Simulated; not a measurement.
# NbB2/AlN/Cd: conductance for both polarities

Both polarities of the barrier in NbB2/AlN/Cd, relaxed and compared. The lower electrode is NbB2 AlB2(0001), the upper one Cd hcp(0001); the barrier is AlN wurtzite(0001) (whole bilayers). In the first transport cell, after relaxation, the nearest pair of electrode and barrier is Nb–N at 2.61 Å, at a slant, at the lower face and Cd–Al at 3.12 Å, at a slant, at the upper one. All share a net of side 3.12 Å, which strains the lower electrode by +0.3 %, the upper one by +3.0 % and the barrier by -0.3 %, against typed lattice constants near PBE's. The first steps treat the bulk electrodes alone.

Method: PBE DFT, plane waves, PAW files, in the first sound run; inputs show where later runs differ.

Most raw output is cut from this account.

### 1. The starting structure

It takes space group P6/mmm (No. 191, hexagonal). The conventional cell has a = 3.120 Å, b = 3.120 Å, c = 3.313 Å, α = 90.00°, β = 90.00°, γ = 120.00°. Nearest to Nb lie 12 B at 2.45 Å. Nearest to B lie 3 B at 1.80 Å and 6 Nb at 2.45 Å. Farther neighbours are not listed.

### 2. The strained electrode, 3 atoms, electrode NbB2 AlB2(0001)

The electrode is held to the junction's net and relaxed along the normal; its spacing is used for the ideal lead layers.

input.yaml reads:

```yaml
crystal:
  lattice:
    - [3.12, 0.0, 0.0]
    - [-1.56, 2.7019992598, 0.0]
    - [0.0, 0.0, 3.3125273312]
  atoms:
    - { symbol: Nb, position: [0.0, 0.0, 0.0] }
    - { symbol: B, position: [0.3333333333, 0.6666666667, 0.5] }
    - { symbol: B, position: [0.6666666667, 0.3333333333, 0.5] }
kpoints:
  mp_grid: { grid: [12, 12, 9] }
scf:
  occupations: { method: fermi_dirac, width: 0.1 }
  max_iter: 150
hamiltonian:
  xc: pbe
relax:
  f_tol: 0.01
  max_steps: 40
  cell: { fix: [a, b, angles] }
```

Launch:

```
dft run input.yaml --threads 4 --pin off --max-ram 10240MiB --backend cpu --events-out ev --progress --plain --runs-dir out
```

Elapsed: 2.9 s, on 4 threads of Arm Neoverse V2, shared host; peak memory 0.34 GiB; 8.2 s of CPU time.

Relaxation path:

| step | energy less that of the first step (eV) | largest force component (eV/Å) | pressure (GPa) | volume (Å³) |
| --- | --- | --- | --- | --- |
| 1 | 0.0000 | 0.0000 | -0.86 | 27.93 |
| 2 | -0.0001 | 0.0000 | -1.75 | 28.02 |
| 3 | -0.0002 | 0.0000 | -1.53 | 28.00 |
| 4* | -0.0003 | 0.0000 | -1.53 | 28.00 |

Relaxation steps marked * repeat the geometry before them on a plane-wave basis chosen anew for their cell, so energy and pressure can jump there.

Forces are held to the 24 operations that the run works with; a distortion that breaks them can't arise in this run.

| conventional cell, symmetrised | before | after | change |
| --- | --- | --- | --- |
| a (Å) | 3.120 | 3.120 | -0.0 % |
| b (Å) | 3.120 | 3.120 | -0.0 % |
| c (Å) | 3.313 | 3.321 | +0.3 % |
| volume (Å³/atom) | 9.31 | 9.33 | +0.3 % |

The relaxed structure:

```
Nb B
1.0
     3.12000    0.00000    0.00000
    -1.56000    2.70200    0.00000
     0.00000    0.00000    3.32088
Nb B
1 2
Direct
  0.00000 0.00000 0.00000
  0.33333 0.66667 0.50000
  0.66667 0.33333 0.50000
```

Numbers from this step:

```
free energy  : -4866.3227 eV
Fermi energy : 18.25 eV
pressure     : -1.525 GPa
```

### 3. Layer spacing of the electrode, 2 atoms, electrode Cd hcp(0001)

System of this step: Cd. The structure is hexagonal, space group P6_3/mmc (No. 194). Conventional cell: a = 3.120 Å, b = 3.120 Å, c = 5.581 Å, α = 90.00°, β = 90.00°, γ = 120.00°. Cd has 12 Cd at 3.12 to 3.32 Å nearest.

input.yaml, the sections that differ from step 2:

```yaml
crystal:
  lattice:
    - [3.12, 0.0, 0.0]
    - [-1.56, 2.7019992598, 0.0]
    - [0.0, 0.0, 5.5814851485]
  atoms:
    - { symbol: Cd, position: [0.0, 0.0, 0.0] }
    - { symbol: Cd, position: [0.3333333333, 0.6666666667, 0.5] }
kpoints:
  mp_grid: { grid: [12, 12, 6] }
# scf, hamiltonian, relax: as in step 2
```

It took 5 s on 4 threads; peak memory 0.38 GiB.

The steps of the relaxation:

| step | energy less that of the first step (eV) | largest force component (eV/Å) | pressure (GPa) | volume (Å³) |
| --- | --- | --- | --- | --- |
| 1 | 0.0000 | 0.0000 | -1.16 | 47.05 |
| 2 | -0.0001 | 0.0000 | -1.10 | 46.97 |
| 3 | -0.0030 | 0.0000 | 0.70 | 44.68 |
| 4 | -0.0020 | 0.0000 | -0.37 | 45.96 |
| 5 | -0.0031 | 0.0000 | 0.36 | 45.07 |
| 6* | -0.0024 | 0.0000 | 0.36 | 45.07 |

Relaxation steps marked * repeat the geometry before them on a plane-wave basis chosen anew for their cell, so energy and pressure can jump there. Relaxation step 4 was tried and not accepted.

The run keeps the 24 symmetry operations that it works with, so distortions that break them were not tested.

| conventional cell, symmetrised | before | after | change |
| --- | --- | --- | --- |
| a (Å) | 3.120 | 3.120 | -0.0 % |
| b (Å) | 3.120 | 3.120 | -0.0 % |
| c (Å) | 5.581 | 5.346 | -4.2 % |
| volume (Å³/atom) | 23.53 | 22.53 | -4.2 % |

Final coordinates:

```xyz
2
Lattice="3.1200 0.0000 0.0000 -1.5600 2.7020 0.0000 0.0000 0.0000 5.3458" Properties=species:S:1:pos:R:3 pbc="T T T"
Cd    0.0000    0.0000    0.0000
Cd    0.0000    1.8013    2.6729
```

This step gave:

- free energy: -16508.8904 eV
- Fermi energy: 14.00 eV
- pressure: 0.3559 GPa

The cell shrank by 4.2 % in volume.

### 4. Relaxation, box 41.1 Å, polarity N face on the lower electrode

System of this step: NbB2/AlN/Cd. The cell holds 18 atoms: 4 B, 2 Nb, 4 N, 4 Al and 4 Cd. Its edges and angles: a = 3.120 Å, b = 3.120 Å, c = 41.079 Å, α = 90.0°, β = 90.0°, γ = 120.0°. Vacuum lies along c.

The starting distances are typed guesses, too rough for a quantity that is exponential in distance. A short slab in vacuum serves: only the barrier and the layers next to it are taken over, and later cells can add or drop layers in the barrier's middle. The dipole correction removes the field that unlike faces would set up across the vacuum.

input.yaml reads:

```yaml
crystal:
  lattice:
    - [3.12, 0.0, 0.0]
    - [-1.56, 2.7019992598, 0.0]
    - [0.0, 0.0, 41.0787502066]
  atoms:
    - { symbol: B, position: [0.33333333, 0.66666667, 0.1947478918] }
    - { symbol: B, position: [0.66666667, 0.33333333, 0.1947478918] }
    - { symbol: Nb, position: [0.0, 0.0, 0.2350671239] }
    - { symbol: B, position: [0.33333333, 0.66666667, 0.2753863561] }
    - { symbol: B, position: [0.66666667, 0.33333333, 0.2753863561] }
    - { symbol: Nb, position: [0.0, 0.0, 0.3157055882] }
    - { symbol: "N", position: [0.33333333, 0.66666667, 0.3543128535] }
    - { symbol: Al, position: [0.66666667, 0.33333333, 0.3687652106] }
    - { symbol: "N", position: [0.66666667, 0.33333333, 0.4155516548] }
    - { symbol: Al, position: [0.33333333, 0.66666667, 0.4300040118] }
    - { symbol: "N", position: [0.33333333, 0.66666667, 0.476790456] }
    - { symbol: Al, position: [0.66666667, 0.33333333, 0.4912428131] }
    - { symbol: "N", position: [0.66666667, 0.33333333, 0.5380292572] }
    - { symbol: Al, position: [0.33333333, 0.66666667, 0.5524816143] }
    - { symbol: Cd, position: [0.66666667, 0.33333333, 0.6014428959] }
    - { symbol: Cd, position: [0.33333333, 0.66666667, 0.6693793] }
    - { symbol: Cd, position: [0.66666667, 0.33333333, 0.7373157041] }
    - { symbol: Cd, position: [0.33333333, 0.66666667, 0.8052521082] }
kpoints:
  mp_grid: { grid: [8, 8, 1] }
scf:
  occupations: { method: fermi_dirac, width: 0.1 }
  max_iter: 150
hamiltonian:
  xc: pbe
efield:
  axis: 3
  dipole_correction: true
relax:
  f_tol: 0.04
  max_steps: 90
output:
  forces: true
```

Wall time 45 s (4 threads); peak memory 1 GiB.

Step by step:

| step | energy less that of the first step (eV) | largest force component (eV/Å) |
| --- | --- | --- |
| 1 | 0.0000 | 2.7036 |
| 2 | -0.7018 | 1.1423 |
| 3 | -0.9156 | 0.2506 |
| 4 | -0.9804 | 0.1537 |
| 5 | -0.9893 | 0.0614 |
| 6 | -0.9895 | 0.0771 |
| 7 | -0.9897 | 0.0046 |

The run keeps the 6 symmetry operations that it works with, so distortions that break them were not tested.

The atoms that moved most (Å):

| atom | dx | dy | dz | length |
| --- | --- | --- | --- | --- |
| Cd15 | 0.000 | 0.000 | 0.602 | 0.602 |
| Cd16 | 0.000 | 0.000 | 0.401 | 0.401 |
| Nb6 | 0.000 | 0.000 | -0.346 | 0.346 |
| B5 | 0.000 | 0.000 | -0.226 | 0.226 |
| Cd17 | 0.000 | 0.000 | 0.211 | 0.211 |
| B4 | 0.000 | 0.000 | -0.201 | 0.201 |
| Nb3 | 0.000 | 0.000 | -0.197 | 0.197 |
| B1 | 0.000 | 0.000 | -0.186 | 0.186 |

Numbers from this step:

| Quantity | Value |
| --- | --- |
| free energy | -46443.5766 eV |
| Fermi energy | 7.258 eV |
| work function, upper face | 3.919 eV |
| work function, lower face | 6.223 eV |
| dipole moment | 0.1073 e·Å |
| dipole field | 0.05608 V/Å |

The largest force component on a free atom ends at 0.0046 eV/Å. The work functions of the outer faces are 6.22 and 3.92 eV.

### 5. T(E) of the junction, polarity N face on the lower electrode, gap between the electrodes 12.69 Å

This step: PBE DFT, plane waves, PAW files; ballistic transmission by layer matching between semi-infinite leads.

System of this step: NbB2/AlN/Cd. The cell holds 35 atoms: 6 Nb, 10 B, 4 N, 4 Al and 11 Cd. Cell: a = 3.120 Å, b = 3.120 Å, c = 69.799 Å, α = 90.0°, β = 90.0°, γ = 120.0°. Regions: left electrode, 16 atoms (6 Nb and 10 B); barrier, 8 atoms (4 N and 4 Al); right electrode, 11 atoms (11 Cd). Vacuum lies along c.

The relaxed core is set between ideal electrode layers (this cell holds 8 atomic planes between the electrodes; where that differs from the relaxed slab, whole periods were copied in or cut out without a new relaxation), which the solver continues as semi-infinite leads. A wide energy window on a coarse mesh (12×12) shows where the Fermi level lies against the barrier's bands; the projected density of states shows how far the metals' states reach in.

input.yaml reads:

```yaml
crystal:
  lattice:
    - [3.12, 0.0, 0.0]
    - [-1.56, 2.7019992598, 0.0]
    - [0.0, 0.0, 69.7988720238]
  atoms:
    - { symbol: Nb, position: [0.0, 0.0, 0.1002881536] }
    - { symbol: B, position: [0.33333333, 0.66666667, 0.1240770769] }
    - { symbol: B, position: [0.66666667, 0.33333333, 0.1240770769] }
    - { symbol: Nb, position: [0.0, 0.0, 0.1478660002] }
    - { symbol: B, position: [0.33333333, 0.66666667, 0.1716549235] }
    - { symbol: B, position: [0.66666667, 0.33333333, 0.1716549235] }
    - { symbol: Nb, position: [0.0, 0.0, 0.1954438468] }
    - { symbol: B, position: [0.33333333, 0.66666667, 0.2192327701] }
    - { symbol: B, position: [0.66666667, 0.33333333, 0.2192327701] }
    - { symbol: Nb, position: [0.0, 0.0, 0.2430216934] }
    - { symbol: B, position: [0.33333333, 0.66666667, 0.2668106167] }
    - { symbol: B, position: [0.66666667, 0.33333333, 0.2668106167] }
    - { symbol: Nb, position: [0.0, 0.0, 0.29059954] }
    - { symbol: B, position: [0.33333333, 0.66666667, 0.3143884633] }
    - { symbol: B, position: [0.66666667, 0.33333333, 0.3143884633] }
    - { symbol: Nb, position: [0.0, 0.0, 0.3362167647] }
    - { symbol: "N", position: [0.33333333, 0.66666667, 0.3633078838] }
    - { symbol: Al, position: [0.66666667, 0.33333333, 0.3724264733] }
    - { symbol: "N", position: [0.66666667, 0.33333333, 0.3996866958] }
    - { symbol: Al, position: [0.33333333, 0.66666667, 0.4084685385] }
    - { symbol: "N", position: [0.33333333, 0.66666667, 0.4357395548] }
    - { symbol: Al, position: [0.66666667, 0.33333333, 0.4445631389] }
    - { symbol: "N", position: [0.66666667, 0.33333333, 0.4719186543] }
    - { symbol: Al, position: [0.33333333, 0.66666667, 0.4813963396] }
    - { symbol: Cd, position: [0.66666667, 0.33333333, 0.5179722478] }
    - { symbol: Cd, position: [0.33333333, 0.66666667, 0.5550661606] }
    - { symbol: Cd, position: [0.66666667, 0.33333333, 0.5933601257] }
    - { symbol: Cd, position: [0.33333333, 0.66666667, 0.6316540908] }
    - { symbol: Cd, position: [0.66666667, 0.33333333, 0.6699480559] }
    - { symbol: Cd, position: [0.33333333, 0.66666667, 0.7082420209] }
    - { symbol: Cd, position: [0.66666667, 0.33333333, 0.746535986] }
    - { symbol: Cd, position: [0.33333333, 0.66666667, 0.7848299511] }
    - { symbol: Cd, position: [0.66666667, 0.33333333, 0.8231239162] }
    - { symbol: Cd, position: [0.33333333, 0.66666667, 0.8614178813] }
    - { symbol: Cd, position: [0.66666667, 0.33333333, 0.8997118464] }
kpoints:
  mp_grid: { grid: [12, 12, 1] }
scf:
  occupations: { method: fermi_dirac, width: 0.1 }
  max_iter: 150
hamiltonian:
  xc: pbe
output:
  transmission:
    kmesh: [12, 12]
    e_range: [-3, 3]
    de: 0.1
    leads: [[6, 9], [29, 31]]
  dos: { projected: true, e_range: [-6, 5], de: 0.05 }
  write_potential: true
  write_density: true
  volumetric_format: npy
  elf: true
```

Wall time 3.1 min (4 threads); peak memory 4.2 GiB; 12 min of CPU time.

Numbers from this step:

| Item | Value |
| --- | --- |
| free energy | -123376.7695 eV |
| Fermi energy | 11.55 eV |
| level to which the leads are filled | 0 eV from the Fermi level |
| transmission at the Fermi level (a spin, zone mean) | 7.69e-4 |
| channels of the lower lead | 1.326 |
| channels of the upper lead | 1.007 |
| potential step in the lower lead | 31.5 meV |
| potential step in the upper lead | 10.3 meV |

One spin. The transmission, zone mean by energy, zero at the Fermi level:

| energy (eV) | transmission, zone mean |
| --- | --- |
| -3.00 | 0.00254 |
| -2.80 | 0.00150 |
| -2.60 | 0.00101 |
| -2.40 | 6.6e-4 |
| -2.20 | 4.2e-4 |
| -2.00 | 7.7e-5 |
| -1.80 | 2.8e-5 |
| -1.60 | 2.0e-4 |
| -1.30 | 3.0e-4 |
| -1.10 | 2.3e-4 |
| -0.90 | 3.0e-4 |
| -0.70 | 4.5e-4 |
| -0.50 | 6.2e-4 |
| -0.30 | 4.4e-4 |
| -0.10 | 5.6e-4 |
| 0.00 | 7.7e-4 |
| 0.10 | 0.00145 |
| 0.30 | 9.6e-4 |
| 0.50 | 0.0227 |
| 0.60 | 0.0380 |
| 0.70 | 0.0102 |
| 0.90 | 0.00522 |
| 1.10 | 0.00676 |
| 1.30 | 0.0145 |
| 1.60 | 0.0394 |
| 1.80 | 0.0208 |
| 2.00 | 0.0536 |
| 2.20 | 0.0221 |
| 2.40 | 0.0343 |
| 2.60 | 0.146 |
| 2.80 | 0.213 |
| 3.00 | 0.257 |

One spin. Open channels, zone mean against energy, zero at the Fermi level:

| energy (eV) | lower lead | upper lead |
| --- | --- | --- |
| -3.00 | 0.604 | 0.840 |
| -2.70 | 0.646 | 0.840 |
| -2.40 | 0.521 | 0.854 |
| -2.10 | 0.271 | 0.917 |
| -1.90 | 0.215 | 1.05 |
| -1.60 | 0.438 | 1.05 |
| -1.30 | 0.521 | 1.01 |
| -1.00 | 0.701 | 0.799 |
| -0.70 | 0.993 | 0.799 |
| -0.40 | 1.08 | 0.743 |
| -0.10 | 1.24 | 0.951 |
| 0.00 | 1.33 | 1.01 |
| 0.10 | 1.35 | 1.09 |
| 0.40 | 1.75 | 0.924 |
| 0.70 | 1.96 | 1.19 |
| 1.00 | 1.91 | 1.22 |
| 1.30 | 2.16 | 1.34 |
| 1.60 | 1.78 | 1.38 |
| 1.90 | 1.72 | 1.42 |
| 2.10 | 1.85 | 1.38 |
| 2.40 | 2.02 | 1.30 |
| 2.70 | 2.08 | 1.65 |
| 3.00 | 1.81 | 1.51 |

Transmission over k1 and k2. At 0.0000 eV from the Fermi level.

Ten even steps from '0' (0.00 × 1e-3) to '9' (3.91 × 1e-3):
```
100000010440
900010009404
100000000144
901000001090
100006600001
000006160000
110000660000
909010000010
144100000000
940490001000
104401000000
019191019191
```
Columns: k1 (b1) from -0.5 to 0.417; rows upwards: k2 (b2) from -0.5 to 0.417.

Open channels of the lower lead over k1 and k2. At 0.0000 eV from the Fermi level.

Values, 12 rows by 12 columns:
```
1.00 0.00 1.00 1.00 1.00 1.00 0.00 1.00 1.00 1.00 1.00 1.00
1.00 1.00 0.00 2.00 1.00 2.00 0.00 1.00 1.00 1.00 0.00 1.00
2.00 1.00 2.00 2.00 2.00 2.00 2.00 2.00 1.00 2.00 1.00 1.00
1.00 1.00 1.00 2.00 3.00 1.00 3.00 2.00 1.00 1.00 1.00 1.00
1.00 1.00 2.00 2.00 1.00 3.00 3.00 1.00 2.00 2.00 1.00 1.00
0.00 0.00 0.00 2.00 3.00 3.00 5.00 3.00 3.00 2.00 0.00 0.00
1.00 1.00 1.00 2.00 2.00 1.00 3.00 3.00 1.00 2.00 2.00 1.00
1.00 1.00 1.00 1.00 1.00 2.00 3.00 1.00 3.00 2.00 1.00 1.00
2.00 1.00 1.00 2.00 1.00 2.00 2.00 2.00 2.00 2.00 2.00 1.00
1.00 1.00 0.00 1.00 1.00 1.00 0.00 2.00 1.00 2.00 0.00 1.00
1.00 1.00 1.00 1.00 1.00 1.00 0.00 1.00 1.00 1.00 1.00 0.00
0.00 1.00 1.00 2.00 1.00 1.00 0.00 1.00 1.00 2.00 1.00 1.00
```
Columns: k1 (b1) from -0.5 to 0.417; rows upwards: k2 (b2) from -0.5 to 0.417.

Open channels of the upper lead over k1 and k2. At 0.0000 eV from the Fermi level.

Ten even steps from '0' (0.00) to '9' (3.00):
```
603333060660
330030033696
330333303366
333333333330
630333333036
600333333300
663033333303
303333333333
366330333303
369633003003
606606033330
663336663336
```
Columns: k1 (b1) from -0.5 to 0.417; rows upwards: k2 (b2) from -0.5 to 0.417.

Projected DOS an atom over height of the atomic layer and energy from the Fermi level. Layers: Nb B2 Nb B2 Nb B2 Nb B2 Nb B2 Nb N Al N Al N Al N Al Cd Cd Cd Cd Cd Cd Cd Cd Cd Cd Cd; projections on atoms miss part of the total, and the computed bands can run out at the top of the range; a column is the mean of 2 neighbouring layers, the last of those left over.

Ten even steps from '_' (0.00 states/eV) to '@' (1.12 states/eV), each cell a mean:
```
______________________________
::::::::::::........__________
++==----====--::--..__________
**==----====::----::__________
########%%**::--::..__________
--######**##..____..__________
**++******##______::__________
%%**++++++++______::..........
##++++++==++______::..........
##======--**______............
##::------++______::..........
%%::::::::--______..__........
==........::______............
::..____....______..........::
--..........______..::....::::
--::::::::--______..::::::::::
------------__::--..::......::
====++++++==++****..::..::::::
++**##****%%%%@@##::........::
--****##**@@****++::::..::::::
--====--==##====++............
::--------**==----............
```
Columns: height of the atomic layer (Å) from 7.83 to 61.5 (not evenly spaced); rows upwards: energy from the Fermi level (eV) from -6 to 5.05.

Valence density in the ca plane at fractional y = 0.333, with atoms of B and Al and N and Cd within 0.2 Å of it. It is the smooth field of the valence electrons, not physical close to the nuclei.

Ten steps, logarithmic in the rise over the least value, from '0' (0 e/Å³) to '9' (23 e/Å³), each cell a mean:
```
12333100011100123321000135531000110000245420
23554200000001235542000368863100000001488741
24565310000001245652101379973100000002599852
23454200000001235542000268862000000001478741
11232100011100112321000134431001111000244320
00111000112110001110000011100001222000011100
00000000122110000000000000000002332100000000
00111000112110001110000011110001221000011100
```
Columns run along c (16.0 Å, from fractional 0.39 to 0.61 of the cell), rows up along a (3.1 Å). Atoms in or near the plane, at fractional coordinates: N at (0.40, 0.67), Al at (0.44, 0.67), N at (0.47, 0.67), Cd at (0.52, 0.67), Cd at (0.59, 0.67).

ELF in the ca plane at fractional y = 0.333, with atoms of B and Al and N and Cd within 0.2 Å of it. It is the smooth field of the valence electrons, not physical close to the nuclei.

Ten even steps from '0' (0.02) to '9' (0.87), each cell a mean:
```
46777421236777422212355213789984124652147899
66326642366325654332210006986885101100189868
75004753476003765532100007971585100000189616
66436632367436643322220006987885112200179879
36777421236777422212466313689973125663136899
24665223224665223212678631235531246886212455
24554234323564345312688630011111357886200111
25775223224675323212578621246642246886212466
```
Columns run along c (16.0 Å, from fractional 0.25 to 0.48 of the cell), rows up along a (3.1 Å). Atoms in or near the plane, at fractional coordinates: B at (0.27, 0.67), B at (0.31, 0.67), Al at (0.37, 0.67), N at (0.40, 0.67), Al at (0.44, 0.67), N at (0.47, 0.67).

Electrostatic potential energy in the ca plane at fractional y = 0.333, with atoms of B and Al and N and Cd within 0.2 Å of it. With pseudopotentials it is smooth inside the atoms' cores, unlike the true potential.

Ten even steps from '0' (-38 eV) to '9' (12 eV), each cell a mean:
```
98899878998899878998899987668998899999876689
99997203899998303899999976766851179998667668
99996001799997100799999867886730059998678767
99998314899998414899999976766862279999667678
98899888998899888988899987678998889999876789
76689999986689999876789999999999878999999999
75578989875578988865579999999999877899999999
76789999986689999876789999899999888999999999
```
Columns run along c (16.0 Å, from fractional 0.24 to 0.46 of the cell; values clipped at the 3rd and 97th percentile), rows up along a (3.1 Å). Atoms in or near the plane, at fractional coordinates: B at (0.27, 0.67), B at (0.31, 0.67), Al at (0.37, 0.67), N at (0.40, 0.67), Al at (0.44, 0.67).

At the Fermi level the transmission is 7.7e-4, as a zone mean for one spin on this coarse mesh. At the Fermi level the layers of this cell's barrier hold from 0.0083 to 0.32 states an eV and atom. In the worse lead the potential repeats within 32 meV, which the program flags as too much for a lead, so G carries that doubt.

(Part 1 of 3 ends here.)

[Logs are printed without paths, hosts, clocks, repeated set-up lines and the standing remarks that a program may print on its own settings, such as how far it seeks lower states.]

[Hosts, paths, dates, database ids (printed as entryN), source tags and the programs' standing remarks are cut or masked in the printed files.]
